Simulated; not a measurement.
## Stack of 1T-MnBr2 under 2H-WTe2, shifted by two thirds of the diagonal in a perpendicular field

Aim: how the stack of 1T-MnBr2 under 2H-WTe2, shifted by two thirds of the diagonal screens a field along its normal, and what the field does to its bands. A positive field points along +c.

Program: an electronic-structure code. Level of theory: plane-wave DFT, LDA+U, built-in PAW. Results are calculated unless marked as measured.

### 1. The starting structure

The cell holds 6 atoms: 2 Br, 1 Mn, 2 Te and 1 W. Its edges and angles: a = 3.542 Å, b = 3.542 Å, c = 51.560 Å, α = 90.0°, β = 90.0°, γ = 120.0°. Regions: layer 1: 1T-MnBr2, 3 atoms (2 Br and 1 Mn); layer 2: 2H-WTe2, 3 atoms (2 Te and 1 W). Vacuum lies along c.

### 2. Relaxing the slab

The starting cell is a guess, so the in-plane lattice and the atoms are relaxed first, with the slab cut off from its images along the normal.

Contents of input.yaml:

```yaml
crystal:
  lattice:
    - [3.5421765, 0.0, 0.0]
    - [-1.77108825, 3.0676148337, 0.0]
    - [0.0, 0.0, 51.5603505557]
  atoms:
    - { symbol: Br, position: [0.6666666667, 0.3333333333, 0.4005015439] }
    - { symbol: Mn, position: [0.0, 0.0, 0.429852767], spin: 4.0 }
    - { symbol: Br, position: [0.3333333333, 0.6666666667, 0.4592039902] }
    - { symbol: Te, position: [0.0, 0.0, 0.5222369208] }
    - { symbol: W, position: [0.6666666667, 0.3333333333, 0.5608676885] }
    - { symbol: Te, position: [0.0, 0.0, 0.5994984561] }
  periodic: [true, true, false]
magnetization:
  spin_polarized: true
kpoints:
  mp_grid: { grid: [12, 12, 1] }
hamiltonian:
  xc: lda
  hubbard: { sites: [{ species: Mn, l: d, u_eff: 2.0 }] }
scf:
  occupations: { method: fermi_dirac, width: 0.05 }
  convergence: { dr2_threshold: 1.0e-09 }
relax:
  f_tol: 0.004
  max_steps: 90
  cell: {}
output:
  write_potential: true
  write_density: true
  volumetric_format: npy
```

On the command line:

```bash
dft run input.yaml --threads 4 --pin off --max-ram 12288MiB --backend cpu --events-out ev --progress --plain --runs-dir out
```

Numbers of over 12 decimals in the logs are rounded to 6 here.

What it wrote:

```text
Warning: relax.cell: scf.convergence.dr2_threshold = 1e-9 eV is looser than the 1.4616969459e-10 eV advised for a relaxation that steers and ends on the stress (1e-10 eV for each atom of the cell: 6, times the square of relax.cell.stress_2d_tol = 0.05 N/m over 20.3 Å (the atoms' height at the walk's start and 5 Å past either face), 2.468e-2 GPa, over a crystal's default 0.05). What an SCF threshold leaves in a stress goes as its square root, and in the free energy as the threshold itself, and one threshold admits the most on a small cell: [figures from the program's tests cut] Set scf.convergence.dr2_threshold to 1.4616969459e-10 eV or tighter. [rest of the remark cut]
Br: projections on atomic orbitals take those of the free atom [Ar 3d10] 4s2 4p5, of charge +0.00 (hamiltonian.pseudopotentials.projection_atoms); the dataset's partial waves leave at most 2.8e-6 of an orbital's norm unspanned inside its sphere
Mn: projections on atomic orbitals take those of the free atom [Ne] 3s2 3p6 3d5 4s2, of charge +0.00 (hamiltonian.pseudopotentials.projection_atoms); the dataset's partial waves leave at most 9.0e-7 of an orbital's norm unspanned inside its sphere
Te: projections on atomic orbitals take those of the free atom [Kr] 4d10 5s2 5p4, of charge +0.00 (hamiltonian.pseudopotentials.projection_atoms); the dataset's partial waves leave at most 7.8e-6 of an orbital's norm unspanned inside its sphere
W: projections on atomic orbitals take those of the free atom [Kr 4d10 4f14] 5s2 5p6 5d4 6s2, of charge +0.00 (hamiltonian.pseudopotentials.projection_atoms); the dataset's partial waves leave at most 6.5e-5 of an orbital's norm unspanned inside its sphere
Engine: dft, x86_64-unknown-linux-gnu
Pseudopotentials: kind: paw
Pseudopotential: Br, paw, valence charge 7, recommended cutoff 420 eV (normal), Br.paw
Pseudopotential: Mn, paw, valence charge 15, recommended cutoff 420 eV (normal), Mn.paw
Pseudopotential: Te, paw, valence charge 16, recommended cutoff 420 eV (normal), Te.paw
Pseudopotential: W, paw, valence charge 14, recommended cutoff 420 eV (normal), W.paw
Functional definition: SPW92
  exchange = slater_x
  correlation = pw_c
Crystal: 6 atoms, lattice volume = 560.256 Å³
Basis set: ecut = 420 eV, 10835 PW (Γ)
Bands: 48, of which v1, the nominal top of the filled ones, is band 38 counted from 1 (37 counted from 0)
Symmetry: 6 space group operations
Space group: P3m1 (ITA 156), of the structure as read, at distance tolerance 8.2e-5 Å
Magnetic group: BNS 156.49 (UNI 1279), of the structure as read, at distance tolerance 8.2e-5 Å
k-points: 19 of 144 (time reversal used)
Non-local potential: Br, projectors of the file, l = 0: 2, l = 1: 2, l = 2: 2
Non-local potential: Mn, projectors of the file, l = 0: 3, l = 1: 2, l = 2: 3, l = 3: 1
Non-local potential: Te, projectors of the file, l = 0: 2, l = 1: 2, l = 2: 2, l = 3: 2
Non-local potential: W, projectors of the file, l = 0: 3, l = 1: 2, l = 2: 2, l = 3: 1
PAW form: soft (Blöchl's): semilocal exchange-correlation on the pseudo side does not see the compensation charge
PAW frozen core: Br, regenerated for the run's functional, and the local potential with it (the file was generated under x = pbe(κ = 0.804, μ = 0.219515), c = pbe(β = 0.066725))
PAW frozen core: Mn, regenerated for the run's functional, and the local potential with it (the file was generated under x = pbe(κ = 0.804, μ = 0.219515), c = pbe(β = 0.066725))
PAW frozen core: Te, regenerated for the run's functional, and the local potential with it (the file was generated under x = pbe(κ = 0.804, μ = 0.219515), c = pbe(β = 0.066725))
PAW frozen core: W, regenerated for the run's functional, and the local potential with it (the file was generated under x = pbe(κ = 0.804, μ = 0.219515), c = pbe(β = 0.066725))
PAW one-centre angular grid: Br, 110 points (default); XC on 64 Gauss nodes
PAW one-centre angular grid: Mn, 590 points (default); XC on 64 Gauss nodes
PAW one-centre angular grid: Te, 590 points (default); XC on 64 Gauss nodes
PAW one-centre angular grid: W, 590 points (default); XC on 64 Gauss nodes
Initial density: superposition of atomic densities (neutral atoms: chi_scale 0, normalization atom)
Starting moments: Σ|m| = 4 μB on 1 of 6 sites
Initial wavefunctions: pseudopotential atomic-orbital guess
Functional: x = slater, c = lda
SCF iter   1: F=—  HF=-33014.170272 eV  |F-HF|=—  |Δ(HF+E_count)|=         —  Δρ=1.78e-2 (↑1.78e-2 ↓9.79e-3)  dr2=3.06e0  dr2_m=7.76e-1  M=4.995 μB ∫|m|=4.998 μB  β_m=1.00  ethr=3.10e-3  ⟨swp⟩=21.9  Hψ=13839  notcnv=0  defer=8
preconditioner: auto → Resta (q_TF=auto, 1.951 Å⁻¹)  ε∞=2.3  [insulator: Δε(μ)=0.240 eV  Ē_g=8.518 eV  σ=0.050 eV  W_gap=0.83  n_scr=32 (ndim 8)  ℏωp=9.8 eV  f_vac=0.723  D(μ)=0.18/eV (n_scr^D=2)  ε∞_Penn≈2.3  vacuum switching on, ρ_ref=5.3e-3 e/Å³]
spin=Collinear: Resta preconditioning applied to the charge; magnetization (m = ρ↑ − ρ↓) channel mixes plain (no charge-response kernel on spin).
SCF iter   2: F=—  HF=-33013.742153 eV  |F-HF|=—  |Δ(HF+E_count)|=   4.28e-1  Δρ=5.13e-3 (↑5.13e-3 ↓4.98e-3)  dr2=7.58e-1  dr2_m=3.28e-3  M=4.973 μB ∫|m|=4.987 μB  β_m=1.00  ethr=3.10e-3  ⟨swp⟩=4.0  Hψ=3180  notcnv=0  defer=100
SCF iter   3: F=—  HF=-33013.722976 eV  |F-HF|=—  |Δ(HF+E_count)|=   1.92e-2  Δρ=2.77e-3 (↑2.76e-3 ↓2.77e-3)  dr2=4.19e-1  dr2_m=1.91e-3  M=5.000 μB ∫|m|=5.002 μB  β_m=1.00  ethr=1.01e-3  ⟨swp⟩=3.7  Hψ=3632  notcnv=0  defer=100
SCF iter   4: F=—  HF=-33013.695634 eV  |F-HF|=—  |Δ(HF+E_count)|=   2.73e-2  Δρ=1.40e-3 (↑1.40e-3 ↓1.35e-3)  dr2=1.00e-1  dr2_m=2.80e-5  M=4.990 μB ∫|m|=4.993 μB  β_m=0.30  ethr=5.58e-4  ⟨swp⟩=3.4  Hψ=3109  notcnv=0  defer=103
SCF iter   5: F=—  HF=-33013.710792 eV  |F-HF|=—  |Δ(HF+E_count)|=   1.52e-2  Δρ=8.57e-4 (↑8.57e-4 ↓8.27e-4)  dr2=4.52e-2  dr2_m=1.36e-4  M=4.998 μB ∫|m|=5.002 μB  β_m=1.00  ethr=1.33e-4  ⟨swp⟩=3.5  Hψ=3240  notcnv=0  defer=102
SCF iter   6: F=—  HF=-33013.718164 eV  |F-HF|=—  |Δ(HF+E_count)|=   7.37e-3  Δρ=4.68e-4 (↑4.68e-4 ↓4.37e-4)  dr2=4.12e-3  dr2_m=1.28e-5  M=4.995 μB ∫|m|=5.000 μB  β_m=1.00  ethr=6.03e-5  ⟨swp⟩=2.6  Hψ=2407  notcnv=0  defer=102
SCF iter   7: F=—  HF=-33013.723810 eV  |F-HF|=—  |Δ(HF+E_count)|=   5.65e-3  Δρ=2.25e-4 (↑2.25e-4 ↓1.58e-4)  dr2=3.98e-4  dr2_m=5.69e-5  M=4.996 μB ∫|m|=4.998 μB  β_m=1.00  ethr=5.49e-6  ⟨swp⟩=3.3  Hψ=4176  notcnv=0  defer=98
[...]
SCF iter   6: F=—  HF=-33014.373327 eV  |F-HF|=—  |Δ(HF+E_count)|=   2.51e-2  Δρ=1.98e-4 (↑1.98e-4 ↓1.94e-4)  dr2=1.29e-3  dr2_m=1.72e-5  M=5.000 μB ∫|m|=5.001 μB  β_m=1.00  ethr=6.85e-6  ⟨swp⟩=3.2  Hψ=3529  notcnv=0  defer=116
SCF iter   7: F=—  HF=-33014.386404 eV  |F-HF|=—  |Δ(HF+E_count)|=   1.31e-2  Δρ=1.35e-4 (↑1.35e-4 ↓1.32e-4)  dr2=2.57e-4  dr2_m=1.11e-5  M=5.000 μB ∫|m|=5.001 μB  β_m=0.30  ethr=1.72e-6  ⟨swp⟩=2.7  Hψ=3227  notcnv=0  defer=116
Mixer restart at iter 7: flushing history
spin-set hold released at iteration 7 (site moments contracting): the magnetisation degrees of freedom join the quasi-Newton model from the next iteration; the mixer history was flushed
SCF iter   8: F=—  HF=-33014.393240 eV  |F-HF|=—  |Δ(HF+E_count)|=   6.84e-3  Δρ=1.11e-4 (↑1.11e-4 ↓9.44e-5)  dr2=1.25e-4  dr2_m=1.87e-5  M=5.000 μB ∫|m|=5.001 μB  β_m=0.65  ethr=3.43e-7  ⟨swp⟩=2.9  Hψ=3441  notcnv=0  defer=116
SCF iter   9: F=—  HF=-33014.400477 eV  |F-HF|=—  |Δ(HF+E_count)|=   7.24e-3  Δρ=1.34e-4 (↑1.14e-4 ↓1.34e-4)  dr2=6.38e-3  dr2_m=4.01e-6  M=5.000 μB ∫|m|=5.001 μB  β_m=0.44  ethr=1.66e-7  ⟨swp⟩=4.3  Hψ=4096  notcnv=0  defer=116
SCF iter  10: F=—  HF=-33014.399933 eV  |F-HF|=—  |Δ(HF+E_count)|=   5.45e-4  Δρ=4.70e-5 (↑3.55e-5 ↓4.70e-5)  dr2=6.66e-6  dr2_m=7.89e-6  M=5.000 μB ∫|m|=5.001 μB  β_m=0.56  ethr=1.66e-7  ⟨swp⟩=3.9  Hψ=3740  notcnv=0  defer=116
SCF iter  11: F=—  HF=-33014.399935 eV  |F-HF|=—  |Δ(HF+E_count)|=   2.46e-6  Δρ=2.96e-5 (↑2.96e-5 ↓1.31e-5)  dr2=8.08e-6  dr2_m=1.92e-6  M=5.000 μB ∫|m|=5.001 μB  β_m=0.59  ethr=8.88e-9  ⟨swp⟩=3.4  Hψ=3808  notcnv=0  defer=123
SCF iter  12: F=—  HF=-33014.399936 eV  |F-HF|=—  |Δ(HF+E_count)|=   1.02e-7  Δρ=1.11e-5 (↑9.41e-6 ↓1.11e-5)  dr2=7.21e-6  dr2_m=2.04e-7  M=5.000 μB ∫|m|=5.001 μB  β_m=0.51  ethr=8.88e-9  ⟨swp⟩=3.1  Hψ=3428  notcnv=0  defer=123
SCF iter  13: F=—  HF=-33014.399935 eV  |F-HF|=—  |Δ(HF+E_count)|=   5.62e-7  Δρ=6.90e-6 (↑2.95e-6 ↓6.90e-6)  dr2=8.93e-7  dr2_m=2.80e-8  M=5.000 μB ∫|m|=5.001 μB  β_m=0.42  ethr=8.88e-9  ⟨swp⟩=2.6  Hψ=2193  notcnv=0  defer=123
SCF iter  14: F=—  HF=-33014.399935 eV  |F-HF|=—  |Δ(HF+E_count)|=   1.51e-7  Δρ=1.94e-6 (↑1.21e-6 ↓1.94e-6)  dr2=7.36e-8  dr2_m=1.42e-9  M=5.000 μB ∫|m|=5.001 μB  β_m=0.58  ethr=1.19e-9  ⟨swp⟩=2.6  Hψ=2538  notcnv=0  defer=123
SCF iter  15: F=—  HF=-33014.399935 eV  |F-HF|=—  |Δ(HF+E_count)|=   4.74e-9  Δρ=6.26e-7 (↑6.26e-7 ↓3.17e-7)  dr2=3.62e-9  dr2_m=6.98e-10  M=5.000 μB ∫|m|=5.001 μB  β_m=0.55  ethr=9.81e-11  ⟨swp⟩=2.9  Hψ=3439  notcnv=0  defer=123
iter 16 did not close the SCF: its close was put off for the exchange–correlation potential of the local minority spin (scf_convergence_deferred on its scf_iter line)
SCF iter  16: F=-33014.399935 eV  HF=-33014.399935 eV  |F-HF|=2.11e-10  |Δ(HF+E_count)|=  6.69e-10  Δρ=2.09e-7 (↑2.09e-7 ↓1.18e-7)  dr2=6.50e-10  dr2_m=2.64e-11  M=5.000 μB ∫|m|=5.001 μB  β_m=0.69  ethr=1.33e-12  ⟨swp⟩=4.2  Hψ=4665  notcnv=0
iter 17 met the thresholds in force, and the SCF goes on: an eigenvalue changes by 2.15 meV, over its tolerance of 1.00 meV (output.eigenvalues, Limitations)
SCF iter  17: F=-33014.399935 eV  HF=-33014.399935 eV  |F-HF|=2.76e-10  |Δ(HF+E_count)|=   3.45e-8  Δρ=6.28e-8 (↑6.28e-8 ↓4.97e-8)  dr2=2.46e-10  dr2_m=7.15e-12  M=5.000 μB ∫|m|=5.001 μB  β_m=0.60  ethr=1.00e-12  ⟨swp⟩=2.2  Hψ=5771  notcnv=0
SCF iter  18: F=-33014.399935 eV  HF=-33014.399935 eV  |F-HF|=4.07e-10  |Δ(HF+E_count)|=  4.00e-10  Δρ=2.44e-8 (↑2.44e-8 ↓1.79e-8)  dr2=1.71e-11  dr2_m=1.09e-12  M=5.000 μB ∫|m|=5.001 μB  ethr=1.00e-12  ⟨swp⟩=1.9  Hψ=4456  notcnv=0
SCF 1 converged in 18 iterations: F = -33014.399935 eV  dr2 = 1.71e-11
a single-point calculation of the run's input, under the relaxation's own `scf.mixing.negative_modes` where the relaxation goes by `scf.lower_state_search: light` itself or types `scf.max_iter`, was made at the relaxed geometry, from the atoms, in 18 SCF iterations in all. It converged -0.0 meV from the relaxation's final energy, with moments (0.11, 4.35, 0.11, 0.00, 0.00, 0.00 Bohr magnetons, atom by atom), which does not count as lower, and the relaxation's result stands. No further magnetic order was relaxed to its end, and one can end lower (see `relax.adjacent_minimum`).
SCF converged after 7 iterations
Magnetization: 4.9998 μB (39.9999 up, 35.0001 down)
Absolute magnetization: 5.0001 μB (∫|ρ↑−ρ↓|, with the PAW one-centre terms)
Spin contamination: 0.0059 ħ² per cell (⟨S²⟩ above its minimum at these occupations)
Per-site moments (μB) at R_I (Å): [(0.113539, 1.072693), (4.350489, 1.072693), (0.112862, 1.073837), (0.0021709, 1.118987), (0.00352996, 1.118987), (0.000214734, 1.119044)]
Free energy (F): -33014.399935 eV
Harris-Foulkes:  -33014.399935 eV  (|F-HF|=3.44e-8)
Internal energy: -33014.399823 eV  (E = F + TS)
E sigma→0 (E₀):  -33014.399879 eV
Entropy (-TS):   -0.000112 eV (-0.019 meV/atom)
Fermi energy:    -4.736171 eV
--- Per-component energies (eV) ---
  E_band       = -2143.049849
  E_kinetic    = 1385.668942
  E_local      = -412093.580245  (includes V_loc(G=0)·N_el)
  E_nonlocal   = -199.395267
  E_hartree    = 205400.592780
  E_xc         = -1146.265570
  E_vxc        = -801.360195  (∫ρ·V_xc dr)
  E_hubbard    = 0.378920  (on-site DFT+U / exact-exchange correction)
  E_vhub       = -4.629740  (the Hubbard potential's part of the band-sum identity)
  E_paw        = -22902.200931  (= ΣΔE_a)
  E_vpaw       = -1230.939014  (= ΣTr[D̂ρ^β])
  E_aug_tail   = -0.000456  (compensation charges beyond the density's cutoff)
  E_ewald      = 196537.964553
  E_core_change = 2.437451  (= ΣΔE_core)
  E_smearing   = -0.000112  (= −TS)
  E_closure    = 0.000000  (closes the sum)
  Σ components = -33014.399935   (vs F -33014.399935, Δ=0.00e0)
--- Forces (eV/Å), atoms counted from 1 ---
  atom   1  Br    -0.00000000    -0.00000000    -0.00077289
  atom   2  Mn    -0.00000000    -0.00000000    -0.00029075
  atom   3  Br     0.00000000     0.00000000    -0.00069676
  atom   4  Te    -0.00000000     0.00000000    -0.00194521
  atom   5  W      0.00000000     0.00000000    -0.00018519
  atom   6  Te     0.00000000    -0.00000000     0.00145032
  max |Σ_I F_I| component: 2.44e-3 eV/Å
--- 2D stress c σ (N/m, compression-positive) ---
        0.010235       0.000000      -0.000000
       -0.000000       0.010235      -0.000000
       -0.000000      -0.000000       0.000000
  P = ½ c Tr σ = 0.0102 N/m
--- Band table (eV; the first three rows and the last of 38) ---
  k-point 0 ↑: bands = [... 34 lower, -6.5540, -6.0211, -6.0211, -5.9987, -5.9987, -5.2767, -2.2981, -1.9472, ... 6 higher]
  k-point 1 ↑: bands = [... 34 lower, -6.8180, -6.3171, -6.1613, -6.0537, -5.8597, -5.2931, -2.3118, -2.2262, ... 6 higher]
  k-point 2 ↑: bands = [... 34 lower, -6.8732, -6.6740, -6.5047, -6.1620, -5.8446, -5.4422, -2.8898, -2.6493, ... 6 higher]
  k-point 18 ↓: bands = [... 34 lower, -5.0033, -4.0774, -3.3732, -3.3661, -3.3508, -2.8329, -2.7662, -2.5898, ... 6 higher]
  the weakly bound empty levels are not read free of the cell's end (hubbard_term)
--- Relaxed structure (6 steps of the walk, 6 accepted, 1 SCFs on fresh bases) ---
  F+E_penalty+E_count = -33014.39993476 eV   max|allowed force component| = 1.857e-3 eV/Å   (the final SCF, on the basis selected at the relaxed cell)
  cell:  # Å, volume = 570.1203 Å³
    - [3.573222, 0, 0]
    - [-1.786611, 3.094501, 0]
    - [0, 0, 51.5603505557]
  atoms:
    - { symbol: Br, position: [0.666667, 0.333333, 0.399522] }
    - { symbol: Mn, position: [-1.8387214852840544e-17, -1.2102806931745421e-17, 0.430227] }
    - { symbol: Br, position: [0.333333, 0.666667, 0.461021] }
    - { symbol: Te, position: [-1.7240322027003714e-17, -9.809021280071761e-18, 0.526299] }
    - { symbol: W, position: [0.666667, 0.333333, 0.560462] }
    - { symbol: Te, position: [-2.0017997574478253e-17, -1.5364372375020838e-17, 0.594630] }
```

The job ended after 3.9 min (4 threads of Intel Xeon Platinum 8488C (Sapphire Rapids), shared host; peak memory 1.8 GiB; 15 min of CPU time).

The steps of the relaxation:

| step | energy less that of the first step (eV) | largest force component (eV/Å) | volume (Å³) |
| --- | --- | --- | --- |
| 1 | 0.0000 | 2.5276 | 560.26 |
| 2 | -0.6384 | 0.3462 | 559.32 |
| 3 | -0.6677 | 0.1249 | 568.68 |
| 4 | -0.6692 | 0.0209 | 570.49 |
| 5 | -0.6693 | 0.0081 | 570.04 |
| 6 | -0.6693 | 0.0019 | 570.12 |
| 7* | -0.6699 | 0.0019 | 570.12 |
| 7* | -0.6699 | 0.0019 | 570.12 |

Relaxation steps marked * repeat the geometry before them on a plane-wave basis chosen anew for their cell, so energy and pressure can jump there.

The run keeps the 6 symmetry operations that it works with, so distortions that break them were not tested.

```csv
cell as run,before,after,change
a (Å),3.542,3.573,+0.9 %
b (Å),3.542,3.573,+0.9 %
```

The atoms that moved most (Å, along periodic axes as changes of fractional coordinates times the final cell, across vacuum about the mean position):

```
atom     dx     dy      dz  length
 Te6  0.000  0.000  -0.251   0.251
 Te4  0.000  0.000   0.209   0.209
 Br3  0.000  0.000   0.094   0.094
 Br1  0.000  0.000  -0.051   0.051
  W5  0.000  0.000  -0.021   0.021
 Mn2  0.000  0.000   0.019   0.019
```

The relaxed structure:

```xyz
6
Lattice="3.5732 0.0000 0.0000 -1.7866 3.0945 0.0000 0.0000 0.0000 51.5604" Properties=species:S:1:pos:R:3
Br    1.7866    1.0315   20.5995
Mn    0.0000    0.0000   22.1827
Br    0.0000    2.0630   23.7704
Te    0.0000    0.0000   27.1362
W     1.7866    1.0315   28.8976
Te    0.0000    0.0000   30.6593
```

Numbers from this step:

| Quantity | Value |
| --- | --- |
| energy at zero smearing | -33014.3999 eV |
| total moment | 5.000 μB |
| site moments | 0.1135, 4.350, 0.1129, 0.002171, 0.003530, 2.15e-4 μB |

Site moment by atom:

```
atom  site moment (μB)
 Br1              0.11
 Mn2              4.35
 Br3              0.11
 Te4              0.00
  W5              0.00
 Te6              0.00
```

The lattice constant a goes from 3.542 to 3.573 Å.

[end of part 1 of 4]

[Logs are printed without paths, hosts, clocks, repeated set-up lines and the standing remarks that a program may print on its own settings, such as how far it seeks lower states.]

[Hosts, paths, dates, database ids (printed as entryN), source tags and the programs' standing remarks are cut or masked in the printed files.]

[Maps of the electrostatic potential energy from the program leave out the sawtooth potential of an applied field or a dipole correction, so their vacuum need not be flat; planar profiles and work functions include it.]
